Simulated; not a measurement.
# Dielectric response of Mg2Ge (111) films, part 2 of 2

How well do thin antifluorite Mg2Ge (111) films screen a perpendicular field?

Plane-wave DFT, PBE, built-in PAW (the session's first sound run).

So far. Step 15 (Response with the atoms relaxed, 9 atoms, units 3): The induced dipole is that of a conductor 11.99 Å thick. Step 16 (Relaxing the slab, 15 atoms, units 5): The gap is 0.37 eV.

### 17. Atoms held, 15 atoms, units 5, field 0.05 V/Å

input.yaml

```yaml
crystal:
  lattice:
    - [4.5184123285, 2.9e-09, 0.0]
    - [-2.2592061668, 3.9130598598, 0.0]
    - [0.0, 0.0, 34.6017069905]
  atoms:
    - { symbol: Mg, position: [0.6666666667, 0.3333333333, 0.2636229367] }
    - { symbol: Ge, position: [0.3333333333, 0.6666666667, 0.2830200137] }
    - { symbol: Mg, position: [0.0, 0.0, 0.3128195275] }
    - { symbol: Mg, position: [0.3333333333, 0.6666666667, 0.3651204524] }
    - { symbol: Ge, position: [0.0, 0.0, 0.3927661494] }
    - { symbol: Mg, position: [0.6666666667, 0.3333333333, 0.4194706866] }
    - { symbol: Mg, position: [0.0, 0.0, 0.4731368311] }
    - { symbol: Ge, position: [0.6666666667, 0.3333333333, 0.5000000173] }
    - { symbol: Mg, position: [0.3333333333, 0.6666666667, 0.5268631728] }
    - { symbol: Mg, position: [0.6666666667, 0.3333333333, 0.58052931] }
    - { symbol: Ge, position: [0.3333333333, 0.6666666667, 0.6072338583] }
    - { symbol: Mg, position: [0.0, 0.0, 0.634879549] }
    - { symbol: Mg, position: [0.3333333333, 0.6666666667, 0.6871804682] }
    - { symbol: Ge, position: [0.0, 0.0, 0.7169799721] }
    - { symbol: Mg, position: [0.6666666667, 0.3333333333, 0.7363770549] }
kpoints:
  mp_grid: { grid: [12, 12, 1] }
hamiltonian:
  xc: pbe
scf:
  occupations: { method: fermi_dirac, width: 0.03 }
  convergence: { dr2_threshold: 1.0e-10 }
efield:
  axis: 3
  dipole_correction: true
  ramp_position: 0.97
  ramp_width: 0.06
  amplitude: 0.05
output:
  write_potential: true
  write_density: true
  volumetric_format: npy
```

Run with:

```sh
$ dft run input.yaml --threads 4 --pin off --max-ram 12288MiB --backend cpu --events-out ev --progress --plain --runs-dir out
```

Run time: 74 s. Hardware: 4 threads of Arm Neoverse V1, shared host; peak memory 2.2 GiB.

The dipole is 0.0918 e·Å, and the gap on the mesh 0.368 eV.

### 18. Single point, 15 atoms, units 5, field -0.05 V/Å

input.yaml, as its differences from that of step 17:

```diff
@@ -33,3 +33,3 @@
   ramp_width: 0.06
-  amplitude: 0.05
+  amplitude: -0.05
 output:
```

Run time: 74 s. Hardware: 4 threads; peak memory 2.2 GiB; 4.9 min of CPU time.

The dipole is -0.0918 e·Å, and the gap on the mesh 0.368 eV.

### 19. Response with the atoms held, 15 atoms, units 5

This step: plane-wave DFT, PBE, built-in PAW; response to a field along the normal, atoms held.

Local field over the applied field, running mean. From the potentials at -0.05 and 0.05 V/Å; running mean over 3.689 Å, taken twice. Table of local field over applied field by z:

```csv
z (Å),local field over applied field
5,0.931
6,0.813
7,0.628
8,0.406
9,0.214
10,0.0967
11,0.0466
12,0.0428
13,0.0479
14,0.0515
15,0.0547
16,0.0559
17,0.0561
18,0.0561
19,0.0556
20,0.0536
21,0.0501
22,0.0462
23,0.0414
24,0.0591
25,0.135
26,0.282
27,0.495
28,0.709
29,0.868
30,0.952
```

The induced dipole is that of a conductor 18.78 Å thick.

### 20. Field on, atoms free, 15 atoms, units 5, field 0.05 V/Å

This step: plane-wave DFT, PBE, built-in PAW.

input.yaml, as its differences from that of step 18:

```diff
@@ -33,3 +33,6 @@
   ramp_width: 0.06
-  amplitude: -0.05
+  amplitude: 0.05
+relax:
+  f_tol: 0.0006
+  max_steps: 70
 output:
```

The job ended after 2.1 min (4 threads; peak memory 1.9 GiB; 8.4 min of CPU time).

The relaxation took 3 steps and lowered the energy by 4.7e-5 eV; the largest force on the free atoms ends at 4.7e-4 eV/Å.

The dipole is 0.0936 e·Å, and the gap on the mesh 0.368 eV.

### 21. Relaxing in the field, 15 atoms, units 5, field -0.05 V/Å

input.yaml, as its differences from that of step 20:

```diff
@@ -33,3 +33,3 @@
   ramp_width: 0.06
-  amplitude: 0.05
+  amplitude: -0.05
 relax:
```

Run time: 2.1 min. Hardware: 4 threads; peak memory 1.9 GiB; 8.5 min of CPU time.

The relaxation took 3 steps and lowered the energy by 4.7e-5 eV; the largest force on the free atoms ends at 4.7e-4 eV/Å.

The dipole is -0.0936 e·Å, and the gap on the mesh 0.368 eV.

### 22. Response with the atoms relaxed, 15 atoms, units 5

This step: plane-wave DFT, PBE, built-in PAW; response to a field along the normal, atoms relaxed.

Local field over the applied field, running mean. From the potentials at -0.05 and 0.05 V/Å; running mean over 3.689 Å, taken twice. Table of local field over applied field by z:

z (Å), local field over applied field and a bar:
```
        5      0.938 #############################
        6      0.799 #########################
        7      0.616 ###################
        8      0.384 ############
        9      0.177 #####
       10      0.090 ##
       11      0.028 
       12      0.031 
       13      0.041 
       14      0.033 
       15      0.037 
       16      0.036 
       17      0.037 
       18      0.035 
       19      0.037 
       20      0.037 
       21      0.033 
       22      0.041 
       23      0.027 
       24      0.044 #
       25      0.119 ###
       26      0.250 #######
       27      0.479 ###############
       28      0.692 #####################
       29      0.868 ###########################
       30      0.955 ##############################
```

The induced dipole is that of a conductor 19.16 Å thick.

### 23. Electronic ε from the series

This step: plane-wave DFT, PBE, built-in PAW; permittivity from the thickness series, atoms held.

Each added layer adds t(1 − 1/ε) to the dipole term, so the slope against thickness gives ε without a choice of where the film ends.

Numbers from this step:

- slope: 0.9504
- intercept of the fit: 3.239 Å
- ε of the interior: 20.18

The equivalent conductor thickness by distance between the outer atoms:

```csv
distance between the outer atoms (Å),equivalent conductor thickness (Å)
5.19,8.16
8.93,11.7
16.36,18.8
```

By hand, from the thinnest and the thickest film: slope = (18.781 − 8.165) / (16.358 − 5.194) = 0.951, so ε = 1/(1 − 0.951) = 20.4.

### 24. Static ε from the series

This step: plane-wave DFT, PBE, built-in PAW; permittivity from the thickness series, atoms relaxed.

The same fit for the relaxed films. The nearer its slope lies to 1, the more ε hangs on small errors.

Numbers from this step:

```
slope                : 0.9660
intercept of the fit : 3.361 Å
ε of the interior    : 29.43
```

Equivalent conductor thickness against distance between the outer atoms:

```csv
distance between the outer atoms (Å),equivalent conductor thickness (Å)
5.19,8.37
8.92,12.0
16.36,19.2
```

By hand, from the thinnest and the thickest film: slope = (19.160 − 8.373) / (16.357 − 5.194) = 0.966, so ε = 1/(1 − 0.966) = 29.7. One nm of such a film has the capacitance of 3.9/29.7 = 0.13 nm of SiO₂ (its equivalent oxide thickness).

### 25. The bulk crystal

This step: plane-wave DFT, PBE, built-in PAW.

System of this step: antifluorite Mg2Ge. It takes space group Fm-3m (No. 225, cubic). Conventional cell: a = 6.390 Å, b = 6.390 Å, c = 6.390 Å, α = 90.00°, β = 90.00°, γ = 90.00°. Nearest to Ge lie 8 Mg at 2.77 Å. Nearest to Mg lie 4 Ge at 2.77 Å. Farther neighbours are not listed.

Band edges are better read in the bulk than in a thin slab, where confinement and surface states shift them. The bulk run gives them against its mean potential.

input.yaml

```yaml
crystal:
  lattice:
    - [0.0, 3.195, 3.195]
    - [3.195, 0.0, 3.195]
    - [3.195, 3.195, 0.0]
  atoms:
    - { symbol: Ge, position: [0.0, 0.0, 0.0] }
    - { symbol: Mg, position: [0.25, 0.25, 0.25] }
    - { symbol: Mg, position: [0.75, 0.75, 0.75] }
kpoints:
  mp_grid: { grid: [8, 8, 8] }
  band_path: { path: [VBM, CBM], npoints: 1 }
hamiltonian:
  xc: pbe
scf:
  occupations: { method: fixed }
  convergence: { dr2_threshold: 1.0e-09 }
output:
  eigenvalues: true
checkpoint:
  write: bulk.run
  compress: false
  write_wavefunctions: false
```

Elapsed: 2.8 s, on 4 threads; peak memory 0.33 GiB.

This step gave:

```
gap on the k-mesh                  : 0.1507 eV
gap along the path                 : 0.1507 eV
smallest direct gap along the path : 1.029 eV
gap, the smaller of path and mesh  : 0.1507 eV
```

The gap is 0.15 eV.

### 26. Band edges against the vacuum

This step: plane-wave DFT, PBE, built-in PAW; band edges against the vacuum, bulk levels by PBE.

System of this step: Mg2Ge (111), 5 units. The cell holds 15 atoms: 10 Mg and 5 Ge. Cell: a = 4.518 Å, b = 4.518 Å, c = 34.602 Å, α = 90.0°, β = 90.0°, γ = 120.0°. It derives from Mg2Ge (antifluorite Mg2Ge). Vacuum lies along c.

The averaged potential in the middle of the thickest slab ties the bulk's levels to the vacuum level.

align.yaml

```yaml
surface:
  bulk: { run: bulk.run }
  slab: { run: rel5.run, axis: 3 }
  face: plus
  period: 3.68927
```

Run with:

```sh
$ dft align-bands align.yaml -- --threads 4 --pin off
```

Elapsed: 7 s, on 4 threads.

This step gave:

| Item | Value |
| --- | --- |
| ionisation energy | 3.106 eV |
| electron affinity | 2.953 eV |

Check by hand: ionisation energy less affinity, 3.11 − (2.95) = 0.15 eV, is the bulk gap at this level.

The program warns that the averaged potential varies by 0.05 eV in the slab's middle, which these edges carry as an error.

### 27. The same run with other settings

This step: plane-wave DFT, PBE, built-in PAW.

System of this step: Mg2Ge (111), 2 units. The cell holds 6 atoms: 4 Mg and 2 Ge. Its edges and angles: a = 4.518 Å, b = 4.518 Å, c = 23.534 Å, α = 90.0°, β = 90.0°, γ = 120.0°. It derives from Mg2Ge (antifluorite Mg2Ge). Vacuum lies along c.

An input spoilt on purpose, to show how the run answers: it repeats the earlier run at 0.05 V/Å, 2 units with efield.axis from 3 to 2, and scf.max_iter set to 75.

input.yaml

```yaml
crystal:
  lattice:
    - [4.5184123285, 2.9e-09, 0.0]
    - [-2.2592061668, 3.9130598598, 0.0]
    - [0.0, 0.0, 23.5339023302]
  atoms:
    - { symbol: Mg, position: [0.6666666667, 0.3333333333, 0.3896537453] }
    - { symbol: Ge, position: [0.3333333333, 0.6666666667, 0.417420418] }
    - { symbol: Mg, position: [0.0, 0.0, 0.4626733998] }
    - { symbol: Mg, position: [0.3333333333, 0.6666666667, 0.5373266193] }
    - { symbol: Ge, position: [0.0, 0.0, 0.5825795684] }
    - { symbol: Mg, position: [0.6666666667, 0.3333333333, 0.6103462492] }
kpoints:
  mp_grid: { grid: [12, 12, 1] }
hamiltonian:
  xc: pbe
scf:
  occupations: { method: fermi_dirac, width: 0.03 }
  convergence: { dr2_threshold: 1.0e-10 }
  max_iter: 75
efield:
  axis: 2
  dipole_correction: true
  ramp_position: 0.97
  ramp_width: 0.06
  amplitude: 0.05
output:
  write_potential: true
  write_density: true
  volumetric_format: npy
```

Run with:

```sh
$ dft run input.yaml --threads 4 --pin off --max-ram 12288MiB --backend cpu --events-out ev --progress --plain --runs-dir out
```

Wall time 0.25 s (4 threads); peak memory 0.51 GiB.

The input was rejected at the start.

The program's message: “Error: efield: ion 2 (Mg) at fractional coordinate 0.0000 along the field axis lies inside the sawtooth ramp with 2 of the planes that the density is read on at each end, [0.9075, 0.0925] — the ramp m …”

The fault put into the input: the field along an axis without vacuum.

### 28. A changed input: scf.eigensolver.kind = "davidson"

Another changed input: it repeats the earlier run at 0.05 V/Å, 2 units with scf.eigensolver.kind to davidson.

input.yaml, as its differences from that of step 27:

```diff
@@ -19,5 +19,5 @@
   convergence: { dr2_threshold: 1.0e-10 }
-  max_iter: 75
+  eigensolver: { kind: davidson }
 efield:
-  axis: 2
+  axis: 3
   dipole_correction: true
```

It took 16 s on 4 threads; peak memory 0.77 GiB; 61 s of CPU time.

Numbers from this step:

```
dipole along the normal : 0.03989 e·Å
```

```csv
quantity,this run,earlier run,difference
dipole along the normal (e·Å),0.03989,0.03989,-2.7e-6
```

The dipole moves by under 0.5 % or 5e-5 e·Å. The run took 15 SCF cycles against 13.

### 29. Results

```
electronic ε from the thickness series : 20.2
static ε from the thickness series     : 29.4
local electronic ε, middle of 5 units  : 17.9
ionisation energy, levels by PBE       : 3.11 eV
electron affinity, levels by PBE       : 2.95 eV
```

What this shows: The films give an electronic ε of 20.2 and a static ε of 29.4. The slope of the series and the field inside the thickest film give 20.2 and 17.9, 11 % apart; the inner value rests on one film and on the averaging window. Ions raise ε from 20.2 to 29.4. A static value this large rests on a slope near 1, so small errors in the relaxed forces change it much, and it depends strongly on the in-plane lattice constant. The alignment warns that the averaged potential still varies by 0.05 eV in the slab's middle, which the band edges carry as an error. The in-plane lattice constants are held at typed bulk values. Semilocal functionals tend to overestimate the electronic ε a little.

[Logs are printed without paths, hosts, clocks, repeated set-up lines and the standing remarks that a program may print on its own settings, such as how far it seeks lower states.]

[Hosts, paths, dates, database ids (printed as entryN), source tags and the programs' standing remarks are cut or masked in the printed files.]

[Maps of the electrostatic potential energy from the program leave out the sawtooth potential of an applied field or a dipole correction, so their vacuum need not be flat; planar profiles and work functions include it.]
